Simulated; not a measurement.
# How well the gap of In2S3 (alpha (ferroelectric) quintuple layer) can be computed

The study climbs from cheap functionals to G0W0 on In2S3 (alpha (ferroelectric) quintuple layer) and then asks what each convergence step is worth.

Calculated with an electronic-structure code; density functionals, hybrids, G0W0, plane waves, PAW.

## Step 1: Starting point

The cell holds 5 atoms: 3 S and 2 In. Its edges and angles: a = 3.930 Å, b = 3.930 Å, c = 40.800 Å, α = 90.0°, β = 90.0°, γ = 120.0°. Vacuum lies along c.

The start is a generated structure, not a measured one. The default PAW set here is soft_2. Its files were made with PBE. The Coulomb interaction is cut off across the vacuum.

## Step 2: Relaxing the structure

A relaxation at this level of theory: leftover forces would pass straight into the levels.

This step: DFT, PBE, plane waves, PAW.

The input, input.yaml:

```yaml
crystal:
  lattice:
    - [3.93, 0.0, 0.0]
    - [-1.965, 3.4034798369, 0.0]
    - [0.0, 0.0, 40.8]
  atoms:
    - { symbol: S, position: [0.0, 0.0, 0.5833333333] }
    - { symbol: In, position: [0.3333333333, 0.6666666667, 0.5526960784] }
    - { symbol: S, position: [0.3333333333, 0.6666666667, 0.4901960784] }
    - { symbol: In, position: [0.6666666667, 0.3333333333, 0.4485294118] }
    - { symbol: S, position: [0.0, 0.0, 0.4166666667] }
  periodic: [true, true, false]
kpoints:
  mp_grid: { grid: [6, 6, 1] }
hamiltonian:
  xc: pbe
scf:
  occupations: { method: fermi_dirac, width: 0.02 }
relax:
  f_tol: 0.01
  max_steps: 100
  cell: {}
```

Command:

```bash
$ dft run input.yaml --threads 8 --pin off --max-ram 17510MiB --backend cpu --events-out ev --progress --plain --runs-dir out
```

Numbers of over 12 decimals in the logs are rounded to 6 here.

What it wrote:

```text
Engine: dft, x86_64-unknown-linux-gnu
Pseudopotentials: kind: paw
Pseudopotential: S, paw, valence charge 6, recommended cutoff 420 eV (normal), S.paw
Pseudopotential: In, paw, valence charge 13, recommended cutoff 420 eV (normal), In.paw
Functional definition: PBE
  parameter kappa = 0.804
  parameter beta = 0.066725
  exchange = pbe_x(kappa = kappa, mu = beta*pi^2/3)
  correlation = pbe_c(beta = beta)
Crystal: 5 atoms, lattice volume = 545.728 Å³
Basis set: ecut = 420 eV, 10769 PW (Γ), exchange–correlation on 54×54×576 points (8 copies of the dense FFT grid, shifted against one another)
Bands: 27, of which v1, the nominal top of the filled ones, is band 22 counted from 1 (21 counted from 0)
Symmetry: 6 space group operations
Space group: P3m1 (ITA 156), of the structure as read, at distance tolerance 8.2e-5 Å
k-points: 7 of 36 (time reversal used)
Non-local potential: S, projectors of the file, l = 0: 2, l = 1: 2, l = 2: 2
Non-local potential: In, projectors of the file, l = 0: 2, l = 1: 2, l = 2: 2, l = 3: 2
PAW form: soft (Blöchl's): semilocal exchange-correlation on the pseudo side does not see the compensation charge
PAW one-centre angular grid: S, 110 points (default); XC on 64 Gauss nodes
PAW one-centre angular grid: In, 590 points (default); XC on 64 Gauss nodes
Initial density: superposition of atomic densities (neutral atoms: chi_scale 0, normalization atom), corrected by the library's trained network
Initial wavefunctions: pseudopotential atomic-orbital guess
Functional: x = pbe(κ = 0.804, μ = 0.219515), c = pbe(β = 0.066725)
SCF iter   1: F=—  HF=-13904.399161 eV  |F-HF|=—  |Δ(HF+E_count)|=         —  Δρ=6.08e-4  dr2=2.18e-2  ethr=1.77e-3  ⟨swp⟩=14.3  Hψ=1406  notcnv=0
preconditioner: auto → Resta (q_TF=auto, 1.793 Å⁻¹)  ε∞=1.7  [insulator: Δε(μ)=0.942 eV  Ē_g=12.695 eV  σ=0.020 eV  W_gap=1.00  n_scr=22 (ndim 8)  ℏωp=10.5 eV  f_vac=0.744  D(μ)=0.00/eV (n_scr^D=0)  ε∞_Penn≈1.7  vacuum switching on, ρ_ref=1.2e-2 e/Å³]
SCF iter   2: F=—  HF=-13904.407485 eV  |F-HF|=—  |Δ(HF+E_count)|=   8.32e-3  Δρ=1.22e-3  dr2=1.19e-1  ethr=4.95e-5  ⟨swp⟩=5.3  Hψ=508  notcnv=0  defer=6
SCF iter   3: F=—  HF=-13904.397465 eV  |F-HF|=—  |Δ(HF+E_count)|=   1.00e-2  Δρ=2.45e-4  dr2=1.09e-3  ethr=4.95e-5  ⟨swp⟩=3.7  Hψ=278  notcnv=0  defer=6
SCF iter   4: F=—  HF=-13904.397824 eV  |F-HF|=—  |Δ(HF+E_count)|=   3.59e-4  Δρ=1.17e-4  dr2=2.43e-4  ethr=2.47e-6  ⟨swp⟩=2.7  Hψ=431  notcnv=0  defer=6
SCF iter   5: F=—  HF=-13904.397878 eV  |F-HF|=—  |Δ(HF+E_count)|=   5.38e-5  Δρ=6.15e-5  dr2=3.92e-5  ethr=5.53e-7  ⟨swp⟩=2.9  Hψ=347  notcnv=0  defer=6
SCF iter   6: F=—  HF=-13904.398050 eV  |F-HF|=—  |Δ(HF+E_count)|=   1.72e-4  Δρ=2.45e-5  dr2=3.34e-6  ethr=8.92e-8  ⟨swp⟩=2.7  Hψ=351  notcnv=0  defer=6
[...]
relax step   5: F+E_penalty+E_count = -13904.57409333 eV  Δ(F+E_penalty+E_count) = +2.038e-5 eV  max|allowed force component| = 4.019e-3 eV/Å  Δτ_max = 0.0000 Å  P = +0.032 N/m  Ω = 545.195 Å³  fix = [c, alpha, beta]  reactions: c +0.000 N/m  stress off target by 3.23e-2 N/m on what of the cell is left free  SCF on the basis re-selected at this cell (its energy is not comparable with the rows above)  (7 SCF iters)
basis re-selected at this cell: Δ(F+E_penalty+E_count) = +2.038e-5 eV, ΔP = +0.002 N/m vs the last step (what re-selecting the basis moved, of the pressure what is left beyond the Pulay correction that the steps carried, after the strain that the cell walked since its last selection, with what the two solves' SCF thresholds leave and, on support functions, any second-order correction that the steps lacked; it is no m [...]
SCF converged after 7 iterations
Free energy (F): -13904.574093 eV
Harris-Foulkes:  -13904.574093 eV  (|F-HF|=1.35e-10)
Internal energy: -13904.574093 eV  (E = F + TS)
E sigma→0 (E₀):  -13904.574093 eV
Fermi energy:    -5.735615 eV
--- Per-component energies (eV) ---
  E_band       = -667.665032
  E_kinetic    = 803.994758
  E_local      = -101404.520954  (includes V_loc(G=0)·N_el)
  E_nonlocal   = 823.069754
  E_hartree    = 50097.830281
  E_xc         = -718.751696
  E_vxc        = -456.921711  (∫ρ·V_xc dr)
  E_paw        = -10115.625960  (= ΣΔE_a)
  E_vpaw       = -628.947111  (= ΣTr[D̂ρ^β])
  E_aug_tail   = 0.000057  (compensation charges beyond the density's cutoff)
  E_ewald      = 46609.429668
  E_smearing   = -0.000000  (= −TS)
  E_closure    = -0.000000  (closes the sum)
  Σ components = -13904.574093   (vs F -13904.574093, Δ=0.00e0)
--- Forces (eV/Å), atoms counted from 1 ---
  atom   1  S     -0.00000000    -0.00000000    -0.00049370
  atom   2  In     0.00000000     0.00000000     0.00264951
  atom   3  S      0.00000000    -0.00000000    -0.00401932
  atom   4  In     0.00000000    -0.00000000    -0.00035763
  atom   5  S      0.00000000     0.00000000     0.00221941
  max |Σ_I F_I| component: 1.73e-6 eV/Å
--- 2D stress c σ (N/m, compression-positive) ---
        0.032269       0.000000      -0.000000
       -0.000000       0.032269      -0.000000
       -0.000000      -0.000000       0.000000
  P = ½ c Tr σ = 0.0323 N/m
--- Relaxed structure (4 steps of the walk, 4 accepted, 1 SCFs on fresh bases) ---
  F+E_penalty+E_count = -13904.57409333 eV   max|allowed force component| = 4.019e-3 eV/Å   (the final SCF, on the basis selected at the relaxed cell)
  cell:  # Å, volume = 545.1954 Å³
    - [3.928083, -1.418688801045626e-19, 0]
    - [-1.964042, 3.401820, 0]
    - [0, 0, 40.8]
  atoms:
    - { symbol: S, position: [-1.4802973661453336e-17, -3.330669073907781e-17, 0.578046] }
    - { symbol: In, position: [0.333333, 0.666667, 0.549977] }
    - { symbol: S, position: [0.333333, 0.666667, 0.490900] }
    - { symbol: In, position: [0.666667, 0.333333, 0.451019] }
    - { symbol: S, position: [-1.4802973661453336e-17, -3.33066907390778e-17, 0.421480] }
```

The job ended after 5 s (8 threads of Intel Xeon 6975P-C (Granite Rapids), shared host; peak memory 0.95 GiB).

The steps of the relaxation:

| step | energy less that of the first step (eV) | largest force component (eV/Å) | volume (Å³) |
| --- | --- | --- | --- |
| 1 | 0.0000 | 0.6876 | 545.73 |
| 2 | -0.1738 | 0.1323 | 543.58 |
| 3 | -0.1760 | 0.0215 | 544.63 |
| 4 | -0.1761 | 0.0040 | 545.20 |
| 5* | -0.1760 | 0.0040 | 545.20 |

Relaxation steps marked * repeat the geometry before them on a plane-wave basis chosen anew for their cell, so energy and pressure can jump there.

The run keeps the 6 symmetry operations that it works with, so distortions that break them were not tested.

| cell as run | before | after | change |
| --- | --- | --- | --- |
| a (Å) | 3.930 | 3.928 | -0.0 % |
| b (Å) | 3.930 | 3.928 | -0.0 % |

The atoms that moved most (Å, along periodic axes as changes of fractional coordinates times the final cell, across vacuum about the mean position):

| atom | dx | dy | dz | length |
| --- | --- | --- | --- | --- |
| S1 | 0.000 | 0.000 | -0.216 | 0.216 |
| S5 | 0.000 | 0.000 | 0.196 | 0.196 |
| In2 | 0.000 | 0.000 | -0.111 | 0.111 |
| In4 | 0.000 | 0.000 | 0.102 | 0.102 |
| S3 | 0.000 | 0.000 | 0.029 | 0.029 |

Final coordinates:

```xyz
5
Lattice="3.9281 0.0000 0.0000 -1.9640 3.4018 0.0000 0.0000 0.0000 40.8000" Properties=species:S:1:pos:R:3
S     0.0000    0.0000   23.5843
In    0.0000    2.2679   22.4391
S     0.0000    2.2679   20.0287
In    1.9640    1.1339   18.4016
S     0.0000    0.0000   17.1964
```

## Step 3: PBE bands

The cheap functional maps the bands first; the places of the edges decide which points the dearer methods must see.

The cell differs from the one that the last finished run ended in (c 40.800 → 36.000 Å).

The input, input.yaml:

```yaml
crystal:
  lattice:
    - [3.9280832381, 0.0, 0.0]
    - [-1.9640416191, 3.4018198724, 0.0]
    - [0.0, 0.0, 36.0]
  atoms:
    - { symbol: S, position: [0.0, 0.0, 0.5887208904] }
    - { symbol: In, position: [0.3333333333, 0.6666666667, 0.5569093653] }
    - { symbol: S, position: [0.3333333333, 0.6666666667, 0.489955579] }
    - { symbol: In, position: [0.6666666667, 0.3333333333, 0.4447571059] }
    - { symbol: S, position: [0.0, 0.0, 0.4112791096] }
  periodic: [true, true, false]
kpoints:
  mp_grid: { grid: [6, 6, 1] }
  band_path:
    path:
      - [0, 0, 0]
      - [0.5, 0, 0]
      - [0.3333333333333, 0.3333333333333, 0]
      - [0, 0, 0]
    npoints: 10
hamiltonian:
  xc: pbe
scf:
  occupations: { method: fermi_dirac, width: 0.02 }
  n_extra_bands: 5
output:
  eigenvalues: true
  forces: true
  stress: true
  write_density: true
  write_potential: true
  elf: true
  volumetric_format: npy
```

What it wrote:

```text
[...]
Crystal: 5 atoms, lattice volume = 481.055 Å³
Basis set: ecut = 420 eV, 9529 PW (Γ), exchange–correlation on 54×54×486 points (8 copies of the dense FFT grid, shifted against one another)
Bands: 27, of which v1, the nominal top of the filled ones, is band 22 counted from 1 (21 counted from 0)
Symmetry: 6 space group operations
[...]
k-points: 7 of 36 (time reversal used)
[...]
SCF iter   1: F=—  HF=-13904.573551 eV  |F-HF|=—  |Δ(HF+E_count)|=         —  Δρ=6.54e-4  dr2=6.42e-3  ethr=1.77e-3  ⟨swp⟩=13.4  Hψ=1386  notcnv=0
[...]
SCF iter   8: F=-13904.574077 eV  HF=-13904.574077 eV  |F-HF|=1.37e-8  |Δ(HF+E_count)|=   1.37e-7  Δρ=2.61e-6  dr2=4.44e-8  ethr=2.27e-10  ⟨swp⟩=23.6  Hψ=2142  notcnv=0
SCF 1 converged in 8 iterations: F = -13904.574077 eV  dr2 = 4.44e-8
[...]
NSCF: frozen V_eff on 31 k-points
SCF converged after 8 iterations
Free energy (F): -13904.574077 eV
[...]
Internal energy: -13904.574077 eV  (E = F + TS)
E sigma→0 (E₀):  -13904.574077 eV
Fermi energy:    -5.735503 eV
[...]
--- Forces (eV/Å), atoms counted from 1 ---
  atom   1  S     -0.00000000    -0.00000000    -0.00053669
  atom   2  In     0.00000000     0.00000000     0.00270285
  atom   3  S     -0.00000000    -0.00000000    -0.00409657
  atom   4  In     0.00000000    -0.00000000    -0.00029362
  atom   5  S      0.00000000     0.00000000     0.00223511
  max |Σ_I F_I| component: 1.11e-5 eV/Å
--- 2D stress c σ (N/m, compression-positive) ---
        0.032335       0.000000       0.000000
        0.000000       0.032335       0.000000
        0.000000       0.000000       0.000000
  P = ½ c Tr σ = 0.0323 N/m
--- Band table (eV; the first three rows and the last of 7) ---
  k-point 0: bands = [... 18 lower, -6.7151, -6.7151, -6.4116, -6.4116, -5.1723, -3.7083, -2.0899 (-2.0899°), -1.1150, ... 1 higher]
  k-point 1: bands = [... 18 lower, -7.2446, -7.1597, -6.7779, -6.3352, -4.3410, -3.0722, -2.0055 (-2.0055°), -1.2303, ... 1 higher]
  k-point 2: bands = [... 18 lower, -7.8755, -7.7443, -6.8060, -6.4055, -4.0616, -3.4858, -2.6836, -0.9172, ... 1 higher]
  k-point 6: bands = [... 18 lower, -8.3576, -8.2989, -7.6718, -6.4845, -3.4069, -3.2730, -1.8683, -0.9536, ... 1 higher]
  ° read free of the cell's end (the report's vacuum.weakly_bound_levels)
```

Elapsed: 2.8 s, on 8 threads; peak memory 1.1 GiB.

Numbers from this step:

| Item | Value |
| --- | --- |
| filled bands | 22 |
| gap | 1.163 eV |
| valence top at | k = (0.000, 0.167, 0.000) |
| conduction bottom at | Γ |
| least direct gap | 1.239 eV |
| cell height | 36 Å |
| thickness between outer atoms | 6.388 Å |
| ionisation potential (top face) | 5.628 eV |
| electron affinity (top face) | 4.465 eV |

The gap is indirect, with the least direct gap 0.08 eV higher.

Electronic bands along the path, in eV, zero at the top of the highest nominally filled band:

| point | band 19 | band 20 | band 21 | band 22 | band 23 | band 24 | band 25 | band 26 |
| --- | --- | --- | --- | --- | --- | --- | --- | --- |
| Γ | -0.38 | -0.38 | -0.08 | -0.08 | 1.16 | 2.63 | 4.25 | 5.22 |
| halfway | -1.28 | -1.14 | -0.47 | -0.02 | 2.30 | 3.13 | 3.95 | 5.32 |
| M | -1.82 | -1.65 | -0.45 | -0.13 | 2.09 | 2.54 | 3.39 | 5.31 |
| halfway | -2.00 | -1.77 | -0.89 | -0.19 | 2.68 | 2.88 | 4.00 | 5.39 |
| K | -2.02 | -1.96 | -1.34 | -0.15 | 2.93 | 3.06 | 4.47 | 5.38 |
| halfway | -1.93 | -0.85 | -0.60 | -0.29 | 2.63 | 3.32 | 4.29 | 4.95 |
| Γ | -0.38 | -0.38 | -0.08 | -0.08 | 1.16 | 2.63 | 4.25 | 5.22 |

Electrostatic potential energy in the ca plane at fractional y = 0.667, with atoms of In and S within 0.2 Å of it. With pseudopotentials it is smooth inside the atoms' cores, unlike the true potential.

Ten even steps from '0' (-43 eV) to '9' (1 eV), each cell a mean:
```
99999999999999999999888778899999988888889999
99999999999999999998887778899999999888889999
99999999999999999999888778899999988888889999
99999999999999999999998888888899877778899999
99999999999999999999999988743578741147899999
99999999999999999999999998400047500004789999
99999999999999999999999997202037400003789999
99999999999999999999999998400057510005889999
99999999999999999999999988864688752247899999
99999999999999999999988888888999887778899999
```
Columns run along c (16.0 Å, from fractional 0.21 to 0.65 of the cell; values clipped at the 3rd and 97th percentile), rows up along a (3.9 Å). Atoms in or near the plane, at fractional coordinates: In at (0.56, 0.33), S at (0.49, 0.33).

Valence density in the ca plane at fractional y = 0.667, with atoms of In and S within 0.2 Å of it. It is the smooth field of the valence electrons, not physical close to the nuclei.

Ten steps, logarithmic in the rise over the least value, from '0' (0 e/Å³) to '9' (10 e/Å³), each cell a mean:
```
00000000000000000012333221111100001122221000
00000000000000000012333322110000001122221000
00000000000000000012233221111100011222221000
00000000000000000001122112233221122222210000
00000000000000000000111112344432245542110000
00000000000000000000000013454543468974100000
00000000000000000000000013442454479984200000
00000000000000000000000013455543368864100000
00000000000000000000111112344432235542110000
00000000000000000011222211222211112222211000
```
Columns run along c (16.0 Å, from fractional 0.21 to 0.65 of the cell), rows up along a (3.9 Å). Atoms in or near the plane, at fractional coordinates: In at (0.56, 0.33), S at (0.49, 0.33).

## Step 4: PBE+SOC

Spin-orbit coupling can split or shift the edges; a non-collinear run measures by how much.

This step: DFT, PBE with spin-orbit coupling, plane waves, PAW.

Changes to input.yaml since step 3:

```diff
@@ -25,3 +25,6 @@
   occupations: { method: fermi_dirac, width: 0.02 }
-  n_extra_bands: 5
+  n_extra_bands: 10
+magnetization:
+  noncollinear: true
+  spin_orbit: true
 output:
```

What it wrote:

```text
[...]
non-collinear run that drives no moment, with spin-orbit: no starting moment large enough to seed its density (crystal.atoms[].spin), no starting occupations that ask for one, no magnetisation constraint and no magnetic field, so the semilocal B_xc is pinned to zero
Crystal: 5 atoms, lattice volume = 481.055 Å³
[...]
k-point 1: bands = [... 40 lower, -6.7885, -6.7621, -6.3337, -6.3321, -4.3400, -4.3372, -3.0901, -3.0558, ... 6 higher]
  k-point 2: bands = [... 40 lower, -6.8115, -6.7999, -6.4037, -6.4027, -4.0662, -4.0546, -3.4903, -3.4776, ... 6 higher]
  k-point 6: bands = [... 40 lower, -7.6718, -7.6691, -6.4885, -6.4791, -3.4286, -3.3867, -3.2783, -3.2587, ... 6 higher]
  ° read free of the cell's end (the report's vacuum.weakly_bound_levels)
[key lines of the parts left out:]
SCF converged after 10 iterations
Magnetization: |M| = 0.0000 μB,  M = (+0.0000, +0.0000, +0.0000) μB
Free energy (F): -13908.427140 eV
Fermi energy:    -5.733312 eV
P = ½ c Tr σ = -0.0107 N/m
```

Wall time 22 s (8 threads); peak memory 3.1 GiB.

Numbers from this step:

```yaml
gap: 1.162 eV
valence_top_at: k = (0.000, 0.167, 0.000)
conduction_bottom_at: Γ
least_direct_gap: 1.213 eV
ionisation_potential_top_face: 5.625 eV
electron_affinity_top_face: 4.463 eV
```

The gap is that of PBE.

## Step 5: HSE06

HSE06 mixes in a quarter of exact exchange at short range. Exchange couples all pairs of k points, which makes a full band path dear, so levels are read on the mesh and at chosen points.

This step: DFT, HSE06, plane waves, PAW.

The input, input.yaml:

```yaml
crystal:
  lattice:
    - [3.9280832381, 0.0, 0.0]
    - [-1.9640416191, 3.4018198724, 0.0]
    - [0.0, 0.0, 36.0]
  atoms:
    - { symbol: S, position: [0.0, 0.0, 0.5887208904] }
    - { symbol: In, position: [0.3333333333, 0.6666666667, 0.5569093653] }
    - { symbol: S, position: [0.3333333333, 0.6666666667, 0.489955579] }
    - { symbol: In, position: [0.6666666667, 0.3333333333, 0.4447571059] }
    - { symbol: S, position: [0.0, 0.0, 0.4112791096] }
  periodic: [true, true, false]
kpoints:
  mp_grid: { grid: [3, 3, 1] }
  band_path:
    path:
      - [0.0, 0.0, 0.0]
      - [0.5, 0.0, 0.0]
      - [0.3333333333, 0.3333333333, 0.0]
      - [0.0, 0.1666666667, 0.0]
    npoints: 1
hamiltonian:
  xc: hse06
scf:
  occupations: { method: fixed }
  n_extra_bands: 5
  convergence: { dr2_threshold: 1.0e-10 }
output:
  eigenvalues: true
  write_density: true
  write_potential: true
  elf: true
  volumetric_format: npy
```

What it wrote:

```text
[...]
davidson cushion auto → on  (no smearing: the cushion is to keep the highest requested band from converging to the state above it; pin scf.eigensolver.cushion to override)
Crystal: 5 atoms, lattice volume = 481.055 Å³
Basis set: ecut = 420 eV, 9529 PW (Γ)
Bands: 27, of which v1, the nominal top of the filled ones, is band 22 counted from 1 (21 counted from 0)
Symmetry: 6 space group operations
[...]
k-points: 3 of 9 (time reversal used)
[...]
Internal energy: -13913.965852 eV  (E = F + TS)
E sigma→0 (E₀):  -13913.965852 eV
Fermi energy:    -6.990908 eV
[...]
--- Band table (eV) ---
  k-point 0: bands = [... 18 lower, -7.4076, -7.4076, -6.9909, -6.9909, -4.9138, -3.2868, -1.7362, -1.0542, ... 1 higher]
  k-point 1: bands = [... 18 lower, -8.6060, -8.4874, -7.4304, -7.0202, -3.7356, -3.1186, -2.3824, -0.4974, ... 1 higher]
  k-point 2: bands = [... 18 lower, -9.1504, -9.1290, -8.3043, -7.1051, -3.1126, -2.8531, -1.4549, -0.5706, ... 1 higher]
  the weakly bound empty levels are not read free of the cell's end (exact_exchange)
[key lines of the parts left out:]
Free energy (F): -13913.965852 eV
```

It took 31 s on 8 threads; peak memory 1.3 GiB; 3 min of CPU time.

Numbers from this step:

```
gap                             : 2.019 eV
valence top at                  : k = (0.000, 0.167, 0.000)
conduction bottom at            : Γ
least direct gap                : 2.077 eV
ionisation potential (top face) : 6.130 eV
electron affinity (top face)    : 4.111 eV
```

The gap stands +0.86 eV against PBE.

(Continued in part 2 of 3.)

[Paths, hosts, dates, memory and timing lines, banners, echoed tables and standing remarks are left out of the program output.]

[Logs are printed without paths, hosts, clocks, repeated set-up lines and the standing remarks that a program may print on its own settings, such as how far it seeks lower states.]

[Runs of the session that timed out or met a known fault of the program may be left out.]

[Cells called generated may have been cut or substituted from an entry of the Crystallography Open Database or the Materials Project.]

[Hosts, paths, dates, database ids (printed as entryN), source tags and the programs' standing remarks are cut or masked in the printed files.]
